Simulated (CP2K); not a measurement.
# NEXAFS of guanidinium from linear-response TDDFT, part 2 of 2

Wanted: line positions and strengths at the N K edge of guanidinium.

CP2K 2026.2; core excitations of guanidinium by linear-response TDDFT with core-valence separation.

So far. Step 2 (Geometry): The optimisation converged. Bond lengths (Å): N1–C2 1.339, C2–N3 1.341, C2–N4 1.341, N–H 1.014. Step 4 (GW2X correction, N K edge): Against PBEh(45%) in aug-cc-pVDZ, the leading lines move by +5.72 eV (N1, to 404.00) and +5.72 eV (N4, to 404.01).

**5. Another functional, N K edge**

Level of this step: core excitations by linear-response TDDFT with core-valence separation, all-electron GAPW, PBE (CP2K).

Changed: functional from PBEh(45%) to PBE.

The input, run.inp:

```
&GLOBAL
  PROJECT mol
  RUN_TYPE ENERGY
  PRINT_LEVEL LOW
  PREFERRED_DIAG_LIBRARY SCALAPACK
&END GLOBAL
&FORCE_EVAL
  &DFT
    BASIS_SET_FILE_NAME EMSL_BASIS_SETS
    POTENTIAL_FILE_NAME POTENTIAL
    AUTO_BASIS RI_XAS MEDIUM
    CHARGE 1
    &MGRID
      CUTOFF 300
      REL_CUTOFF 50
      NGRIDS 5
    &END MGRID
    &QS
      METHOD GAPW
    &END QS
    &POISSON
      PERIODIC NONE
      PSOLVER WAVELET
    &END POISSON
    &SCF
      SCF_GUESS ATOMIC
      EPS_SCF 1.0E-07
      MAX_SCF 60
    &END SCF
    &XC
      &XC_FUNCTIONAL
        &PBE
        &END PBE
      &END XC_FUNCTIONAL
    &END XC
    &XAS_TDP
      &DONOR_STATES
        DEFINE_EXCITED BY_INDEX
        ATOM_LIST 1 4
        STATE_TYPES 1s 1s
        N_SEARCH 4
        LOCALIZE
      &END DONOR_STATES
      TAMM_DANCOFF T
      N_EXCITED 30
      GRID N 150 200
      &KERNEL
        RI_REGION 3
        &XC_FUNCTIONAL
          &PBE
          &END PBE
        &END XC_FUNCTIONAL
      &END KERNEL
    &END XAS_TDP
    &LOCALIZE
    &END LOCALIZE
  &END DFT
  &SUBSYS
    &CELL
      ABC 12 12 12
      PERIODIC NONE
    &END CELL
    &TOPOLOGY
      &CENTER_COORDINATES
      &END CENTER_COORDINATES
    &END TOPOLOGY
    &COORD
      N    -0.592524    0.933316    0.748487
      C     0.002718   -0.002151   -0.002990
      N     1.340518   -0.101367   -0.008737
      N    -0.745847   -0.831644   -0.745247
      H    -1.602340    1.014800    0.788181
      H    -0.057610    1.556951    1.342404
      H     1.916448    0.503899    0.565499
      H     1.817454   -0.811523   -0.552643
      H    -1.754713   -0.739160   -0.780153
      H    -0.324105   -1.523121   -1.354803
    &END COORD
    &KIND N
      BASIS_SET aug-cc-pVDZ
      POTENTIAL ALL
    &END KIND
    &KIND C
      BASIS_SET aug-cc-pVDZ
      POTENTIAL ALL
    &END KIND
    &KIND H
      BASIS_SET aug-cc-pVDZ
      POTENTIAL ALL
    &END KIND
  &END SUBSYS
&END FORCE_EVAL
```

On the command line:

```
OMP_NUM_THREADS=4 cp2k.psmp -i run.inp -o run.out
```

Numbers of over 12 decimals in the logs are rounded to 6 here.

Log:

```text
 [... SCF ...]
 Total energy:                                              -205.554827
 [...]
  # Start of calculations for donor state of type 1s for atom   1 of kind N
    The following localized MO(s) have been associated with the donor state(s)
    based on the overlap with the components of a minimal STO basis:
                                             Spin   MO index     overlap(sum)
                                                1          3          0.99009
[...]
Mulliken population analysis retricted to the associated MO(s) yields:
                                                  Spin  MO index     charge
                                                     1         2      0.990
    Calculations done:
    First singlet XAS excitation energy (eV):                381.614294
  !===========================================================================!
  !     End of TDDFPT driven X-rays absorption spectroscopy calculations      !
  !===========================================================================!
 ENERGY| Total FORCE_EVAL ( QS ) energy [hartree]           -205.554827
```

Elapsed: 21 s, on 4 threads of Arm Neoverse V1, shared host; peak memory 1 GiB.

Against PBEh(45%) in aug-cc-pVDZ, the leading lines move by -16.67 eV (N1, to 381.61) and -16.68 eV (N4, to 381.61); the strength of N1's goes from 0.0194 to 0.0100. The next line of N1 over the strength cut lies 1.64 eV higher, against 1.27.

**6. Another basis, N K edge**

Changed: basis from aug-cc-pVDZ to 6-311G**.

The input, run.inp:

```
&GLOBAL
  PROJECT mol
  RUN_TYPE ENERGY
  PRINT_LEVEL LOW
  PREFERRED_DIAG_LIBRARY SCALAPACK
&END GLOBAL
&FORCE_EVAL
  &DFT
    BASIS_SET_FILE_NAME EMSL_BASIS_SETS
    POTENTIAL_FILE_NAME POTENTIAL
    AUTO_BASIS RI_XAS MEDIUM
    CHARGE 1
    &MGRID
      CUTOFF 300
      REL_CUTOFF 50
      NGRIDS 5
    &END MGRID
    &QS
      METHOD GAPW
    &END QS
    &POISSON
      PERIODIC NONE
      PSOLVER WAVELET
    &END POISSON
    &SCF
      SCF_GUESS ATOMIC
      EPS_SCF 1.0E-07
      MAX_SCF 60
    &END SCF
    &XC
      &XC_FUNCTIONAL
        &HYB_GGA_XC_PBEH
          _BETA 0.45
        &END HYB_GGA_XC_PBEH
      &END XC_FUNCTIONAL
      &HF
        FRACTION 0.45
        &MEMORY
          MAX_MEMORY 6000
        &END MEMORY
      &END HF
    &END XC
    &XAS_TDP
      &DONOR_STATES
        DEFINE_EXCITED BY_INDEX
        ATOM_LIST 1 4
        STATE_TYPES 1s 1s
        N_SEARCH 4
        LOCALIZE
      &END DONOR_STATES
      TAMM_DANCOFF T
      N_EXCITED 30
      GRID N 150 200
      &KERNEL
        RI_REGION 3
        &XC_FUNCTIONAL
          &HYB_GGA_XC_PBEH
            _BETA 0.45
          &END HYB_GGA_XC_PBEH
        &END XC_FUNCTIONAL
        &EXACT_EXCHANGE
          FRACTION 0.45
        &END EXACT_EXCHANGE
      &END KERNEL
    &END XAS_TDP
    &LOCALIZE
    &END LOCALIZE
  &END DFT
  &SUBSYS
    &CELL
      ABC 12 12 12
      PERIODIC NONE
    &END CELL
    &TOPOLOGY
      &CENTER_COORDINATES
      &END CENTER_COORDINATES
    &END TOPOLOGY
    &COORD
      N    -0.592524    0.933316    0.748487
      C     0.002718   -0.002151   -0.002990
      N     1.340518   -0.101367   -0.008737
      N    -0.745847   -0.831644   -0.745247
      H    -1.602340    1.014800    0.788181
      H    -0.057610    1.556951    1.342404
      H     1.916448    0.503899    0.565499
      H     1.817454   -0.811523   -0.552643
      H    -1.754713   -0.739160   -0.780153
      H    -0.324105   -1.523121   -1.354803
    &END COORD
    &KIND N
      BASIS_SET 6-311G**
      POTENTIAL ALL
    &END KIND
    &KIND C
      BASIS_SET 6-311G**
      POTENTIAL ALL
    &END KIND
    &KIND H
      BASIS_SET 6-311G**
      POTENTIAL ALL
    &END KIND
  &END SUBSYS
&END FORCE_EVAL
```

Log:

```text
 [... SCF ...]
 Total energy:                                              -205.605110
 [...]
  # Start of calculations for donor state of type 1s for atom   1 of kind N
    The following localized MO(s) have been associated with the donor state(s)
    based on the overlap with the components of a minimal STO basis:
                                             Spin   MO index     overlap(sum)
                                                1          3          0.99911
[...]
Mulliken population analysis retricted to the associated MO(s) yields:
                                                  Spin  MO index     charge
                                                     1         2      1.000
    Calculations done:
    First singlet XAS excitation energy (eV):                398.000253
  !===========================================================================!
  !     End of TDDFPT driven X-rays absorption spectroscopy calculations      !
  !===========================================================================!
 ENERGY| Total FORCE_EVAL ( QS ) energy [hartree]           -205.605110
```

It took 22 s on 4 threads; peak memory 1.3 GiB.

Against PBEh(45%) in aug-cc-pVDZ, the leading lines move by -0.29 eV (N1, to 397.99) and -0.29 eV (N4, to 398.00); the strength of N1's goes from 0.0194 to 0.0216. The next line of N1 over the strength cut lies 1.33 eV higher, against 1.27.

```csv
atom,energy (eV),states,"strength, one atom"
"N1 (bonded to C and 2 H), 2 alike",397.99,1,0.0216
,399.32,1,0.0093
,399.91,1,0.0373
,401.80,1,0.0083
N4 (bonded to C and 2 H),398.00,1,0.0216
,399.33,1,0.0091
,399.94,1,0.0373
,401.79,1,0.0134
```

**7. Full TDDFT, N K edge**

Changed: the Tamm–Dancoff approximation dropped. The orbitals of the earlier run with this functional and basis are copied in, so most of the SCF is skipped.

The input, run.inp:

```
&GLOBAL
  PROJECT mol
  RUN_TYPE ENERGY
  PRINT_LEVEL LOW
  PREFERRED_DIAG_LIBRARY SCALAPACK
&END GLOBAL
&FORCE_EVAL
  &DFT
    BASIS_SET_FILE_NAME EMSL_BASIS_SETS
    POTENTIAL_FILE_NAME POTENTIAL
    AUTO_BASIS RI_XAS MEDIUM
    CHARGE 1
    &MGRID
      CUTOFF 300
      REL_CUTOFF 50
      NGRIDS 5
    &END MGRID
    &QS
      METHOD GAPW
    &END QS
    &POISSON
      PERIODIC NONE
      PSOLVER WAVELET
    &END POISSON
    &SCF
      SCF_GUESS RESTART
      EPS_SCF 1.0E-07
      MAX_SCF 60
    &END SCF
    &XC
      &XC_FUNCTIONAL
        &HYB_GGA_XC_PBEH
          _BETA 0.45
        &END HYB_GGA_XC_PBEH
      &END XC_FUNCTIONAL
      &HF
        FRACTION 0.45
        &MEMORY
          MAX_MEMORY 6000
        &END MEMORY
      &END HF
    &END XC
    &XAS_TDP
      &DONOR_STATES
        DEFINE_EXCITED BY_INDEX
        ATOM_LIST 1 4
        STATE_TYPES 1s 1s
        N_SEARCH 4
        LOCALIZE
      &END DONOR_STATES
      TAMM_DANCOFF F
      N_EXCITED 30
      GRID N 150 200
      &KERNEL
        RI_REGION 3
        &XC_FUNCTIONAL
          &HYB_GGA_XC_PBEH
            _BETA 0.45
          &END HYB_GGA_XC_PBEH
        &END XC_FUNCTIONAL
        &EXACT_EXCHANGE
          FRACTION 0.45
        &END EXACT_EXCHANGE
      &END KERNEL
    &END XAS_TDP
    &LOCALIZE
    &END LOCALIZE
  &END DFT
  &SUBSYS
    &CELL
      ABC 12 12 12
      PERIODIC NONE
    &END CELL
    &TOPOLOGY
      &CENTER_COORDINATES
      &END CENTER_COORDINATES
    &END TOPOLOGY
    &COORD
      N    -0.592524    0.933316    0.748487
      C     0.002718   -0.002151   -0.002990
      N     1.340518   -0.101367   -0.008737
      N    -0.745847   -0.831644   -0.745247
      H    -1.602340    1.014800    0.788181
      H    -0.057610    1.556951    1.342404
      H     1.916448    0.503899    0.565499
      H     1.817454   -0.811523   -0.552643
      H    -1.754713   -0.739160   -0.780153
      H    -0.324105   -1.523121   -1.354803
    &END COORD
    &KIND N
      BASIS_SET aug-cc-pVDZ
      POTENTIAL ALL
    &END KIND
    &KIND C
      BASIS_SET aug-cc-pVDZ
      POTENTIAL ALL
    &END KIND
    &KIND H
      BASIS_SET aug-cc-pVDZ
      POTENTIAL ALL
    &END KIND
  &END SUBSYS
&END FORCE_EVAL
```

Log:

```text
 [... SCF ...]
 Total energy:                                              -205.582487
 [...]
  # Start of calculations for donor state of type 1s for atom   1 of kind N
    The following localized MO(s) have been associated with the donor state(s)
    based on the overlap with the components of a minimal STO basis:
                                             Spin   MO index     overlap(sum)
                                                1          3          0.99300
[...]
Mulliken population analysis retricted to the associated MO(s) yields:
                                                  Spin  MO index     charge
                                                     1         2      0.993
    Calculations done:
    First singlet XAS excitation energy (eV):                398.291063
  !===========================================================================!
  !     End of TDDFPT driven X-rays absorption spectroscopy calculations      !
  !===========================================================================!
 ENERGY| Total FORCE_EVAL ( QS ) energy [hartree]           -205.582487
```

Wall time 11 s (4 threads); peak memory 1.5 GiB; 31 s of CPU time.

Against PBEh(45%) in aug-cc-pVDZ, the leading lines stay where they were.

**8. Scalar relativity, N K edge**

Changed: relativity from none to ZORA.

The input, run.inp:

```
&GLOBAL
  PROJECT mol
  RUN_TYPE ENERGY
  PRINT_LEVEL LOW
  PREFERRED_DIAG_LIBRARY SCALAPACK
&END GLOBAL
&FORCE_EVAL
  &DFT
    BASIS_SET_FILE_NAME EMSL_BASIS_SETS
    POTENTIAL_FILE_NAME POTENTIAL
    AUTO_BASIS RI_XAS MEDIUM
    CHARGE 1
    &MGRID
      CUTOFF 300
      REL_CUTOFF 50
      NGRIDS 5
    &END MGRID
    &QS
      METHOD GAPW
    &END QS
    &POISSON
      PERIODIC NONE
      PSOLVER WAVELET
    &END POISSON
    &SCF
      SCF_GUESS ATOMIC
      EPS_SCF 1.0E-07
      MAX_SCF 60
    &END SCF
    &RELATIVISTIC
      METHOD ZORA
      ZORA_TYPE MP
      TRANSFORMATION ATOM
    &END RELATIVISTIC
    &XC
      &XC_FUNCTIONAL
        &HYB_GGA_XC_PBEH
          _BETA 0.45
        &END HYB_GGA_XC_PBEH
      &END XC_FUNCTIONAL
      &HF
        FRACTION 0.45
        &MEMORY
          MAX_MEMORY 6000
        &END MEMORY
      &END HF
    &END XC
    &XAS_TDP
      &DONOR_STATES
        DEFINE_EXCITED BY_INDEX
        ATOM_LIST 1 4
        STATE_TYPES 1s 1s
        N_SEARCH 4
        LOCALIZE
      &END DONOR_STATES
      TAMM_DANCOFF T
      N_EXCITED 30
      GRID N 150 200
      &KERNEL
        RI_REGION 3
        &XC_FUNCTIONAL
          &HYB_GGA_XC_PBEH
            _BETA 0.45
          &END HYB_GGA_XC_PBEH
        &END XC_FUNCTIONAL
        &EXACT_EXCHANGE
          FRACTION 0.45
        &END EXACT_EXCHANGE
      &END KERNEL
    &END XAS_TDP
    &LOCALIZE
    &END LOCALIZE
  &END DFT
  &SUBSYS
    &CELL
      ABC 12 12 12
      PERIODIC NONE
    &END CELL
    &TOPOLOGY
      &CENTER_COORDINATES
      &END CENTER_COORDINATES
    &END TOPOLOGY
    &COORD
      N    -0.592524    0.933316    0.748487
      C     0.002718   -0.002151   -0.002990
      N     1.340518   -0.101367   -0.008737
      N    -0.745847   -0.831644   -0.745247
      H    -1.602340    1.014800    0.788181
      H    -0.057610    1.556951    1.342404
      H     1.916448    0.503899    0.565499
      H     1.817454   -0.811523   -0.552643
      H    -1.754713   -0.739160   -0.780153
      H    -0.324105   -1.523121   -1.354803
    &END COORD
    &KIND N
      BASIS_SET aug-cc-pVDZ
      POTENTIAL ALL
    &END KIND
    &KIND C
      BASIS_SET aug-cc-pVDZ
      POTENTIAL ALL
    &END KIND
    &KIND H
      BASIS_SET aug-cc-pVDZ
      POTENTIAL ALL
    &END KIND
  &END SUBSYS
&END FORCE_EVAL
```

Log:

```text
 [... SCF ...]
 Total energy:                                              -205.723921
 [...]
  # Start of calculations for donor state of type 1s for atom   1 of kind N
    The following localized MO(s) have been associated with the donor state(s)
    based on the overlap with the components of a minimal STO basis:
                                             Spin   MO index     overlap(sum)
                                                1          3          0.98852
[...]
Mulliken population analysis retricted to the associated MO(s) yields:
                                                  Spin  MO index     charge
                                                     1         2      0.988
    Calculations done:
    First singlet XAS excitation energy (eV):                398.845929
  !===========================================================================!
  !     End of TDDFPT driven X-rays absorption spectroscopy calculations      !
  !===========================================================================!
 ENERGY| Total FORCE_EVAL ( QS ) energy [hartree]           -205.723921
```

Elapsed: 29 s, on 4 threads; peak memory 1.5 GiB.

Against PBEh(45%) in aug-cc-pVDZ, the leading lines move by +0.55 eV (N1, to 398.83) and +0.56 eV (N4, to 398.85).

**9. Another input, N K edge**

In this try the input is made faulty on purpose, to show what that does.

The input, run.inp:

```
&GLOBAL
  PROJECT mol
  RUN_TYPE ENERGY
  PRINT_LEVEL LOW
  PREFERRED_DIAG_LIBRARY SCALAPACK
&END GLOBAL
&FORCE_EVAL
  &DFT
    BASIS_SET_FILE_NAME EMSL_BASIS_SETS
    POTENTIAL_FILE_NAME POTENTIAL
    AUTO_BASIS RI_XAS MEDIUM
    CHARGE 1
    &MGRID
      CUTOFF 300
      REL_CUTOFF 50
      NGRIDS 5
    &END MGRID
    &QS
      METHOD GAPW
    &END QS
    &POISSON
      PERIODIC NONE
      PSOLVER WAVELET
    &END POISSON
    &SCF
      SCF_GUESS RESTART
      EPS_SCF 1.0E-07
      MAX_SCF 60
    &END SCF
    &XC
      &XC_FUNCTIONAL
        &HYB_GGA_XC_PBEH
          _BETA 0.45
        &END HYB_GGA_XC_PBEH
      &END XC_FUNCTIONAL
      &HF
        FRACTION 0.45
        &MEMORY
          MAX_MEMORY 6000
        &END MEMORY
      &END HF
    &END XC
    &XAS_TDP
      &DONOR_STATES
        DEFINE_EXCITED BY_INDEX
        ATOM_LIST 1 4
        STATE_TYPES 1s 1s
        N_SEARCH 4
        LOCALIZE
      &END DONOR_STATES
      TAMM_DANCOFF T
      N_EXCITED 30
      GRID N 150 200
      &KERNEL
        RI_REGION 3
        &XC_FUNCTIONAL
          &HYB_GGA_XC_PBEH
            _BETA 0.45
          &END HYB_GGA_XC_PBEH
        &END XC_FUNCTIONAL
      &END KERNEL
    &END XAS_TDP
    &LOCALIZE
    &END LOCALIZE
  &END DFT
  &SUBSYS
    &CELL
      ABC 12 12 12
      PERIODIC NONE
    &END CELL
    &TOPOLOGY
      &CENTER_COORDINATES
      &END CENTER_COORDINATES
    &END TOPOLOGY
    &COORD
      N    -0.592524    0.933316    0.748487
      C     0.002718   -0.002151   -0.002990
      N     1.340518   -0.101367   -0.008737
      N    -0.745847   -0.831644   -0.745247
      H    -1.602340    1.014800    0.788181
      H    -0.057610    1.556951    1.342404
      H     1.916448    0.503899    0.565499
      H     1.817454   -0.811523   -0.552643
      H    -1.754713   -0.739160   -0.780153
      H    -0.324105   -1.523121   -1.354803
    &END COORD
    &KIND N
      BASIS_SET aug-cc-pVDZ
      POTENTIAL ALL
    &END KIND
    &KIND C
      BASIS_SET aug-cc-pVDZ
      POTENTIAL ALL
    &END KIND
    &KIND H
      BASIS_SET aug-cc-pVDZ
      POTENTIAL ALL
    &END KIND
  &END SUBSYS
&END FORCE_EVAL
```

Log:

```text
 [... SCF ...]
 Total energy:                                              -205.582487
 [...]
  # Start of calculations for donor state of type 1s for atom   1 of kind N
    The following localized MO(s) have been associated with the donor state(s)
    based on the overlap with the components of a minimal STO basis:
                                             Spin   MO index     overlap(sum)
                                                1          3          0.99300
[...]
Mulliken population analysis retricted to the associated MO(s) yields:
                                                  Spin  MO index     charge
                                                     1         2      0.993
    Calculations done:
    First singlet XAS excitation energy (eV):                402.881302
  !===========================================================================!
  !     End of TDDFPT driven X-rays absorption spectroscopy calculations      !
  !===========================================================================!
 ENERGY| Total FORCE_EVAL ( QS ) energy [hartree]           -205.582487
```

Elapsed: 11 s, on 4 threads; peak memory 1.5 GiB; 30 s of CPU time.

The input has a fault: exact exchange is left out of the kernel though the ground state has it. Against PBEh(45%) in aug-cc-pVDZ, the leading lines move by +4.70 eV (N1, to 402.98) and +4.70 eV (N4, to 402.99); the strength of N1's goes from 0.0194 to 0.0066, so the two may not be the same state. The next line of N1 over the strength cut lies 0.85 eV higher, against 1.27.

Exact exchange in the kernel carries most of the electron–hole attraction. Without it the lines fall back towards bare orbital-energy differences, higher up and mixed.

```csv
atom,energy (eV),states,"strength, one atom"
"N1 (bonded to C and 2 H), 2 alike",402.98,1,0.0066
,403.83,1,0.0018
,403.89,1,0.0017
,404.55,1,0.0029
N4 (bonded to C and 2 H),402.99,1,0.0066
,403.84,1,0.0017
,403.90,1,0.0017
,404.56,1,0.0028
```

**10. The N K edge level by level**

```csv
level,exact exchange (%),N1 (eV),N4 (eV)
PBE,0,381.61,381.61
PBEh(45%),45,398.28,398.29
PBEh(45%) + GW2X,45,404.00,404.01
```

Leading lines.

**11. Summary of results**

| Item | Value |
| --- | --- |
| N 1s ionisation energy, PBEh(45%) + GW2X | N1 412.61 and N4 412.61 eV |
| N K edge, leading lines, PBEh(45%) + GW2X | N1 404.00 eV and N4 404.01 eV |

What this shows: ZORA raises the N K line by 0.55 eV in this basis. At the N K edge the leading line of N1 moves from 381.6 eV (PBE) to 398.3 eV (PBEh(45%)); with GW2X it lies at 404.0 eV (PBEh(45%)). At PBEh(45%) + GW2X the leading lines run from N1 (bonded to C and 2 H) to N4 (bonded to C and 2 H) over 0.01 eV. Lines are vertical, at one geometry, with no vibrational structure. GW2X ionisation energies and lines can be off by 1 to 2 eV either way, and a good line position may hide errors that cancel. These values hold no scalar relativity, about 0.2 eV for N 1s. Rydberg lines, and the discretised continuum above threshold, depend on the basis and the box. The ion (charge +1) is isolated, with no counter-ion or solvent.

[Banner, clock and machine lines of the logs are left out without a mark of their own.]

[Logs are printed without paths, hosts, clocks, repeated set-up lines and the standing remarks that a program may print on its own settings, such as how far it seeks lower states.]

[Hosts, paths, dates, database ids (printed as entryN), source tags and the programs' standing remarks are cut or masked in the printed files.]
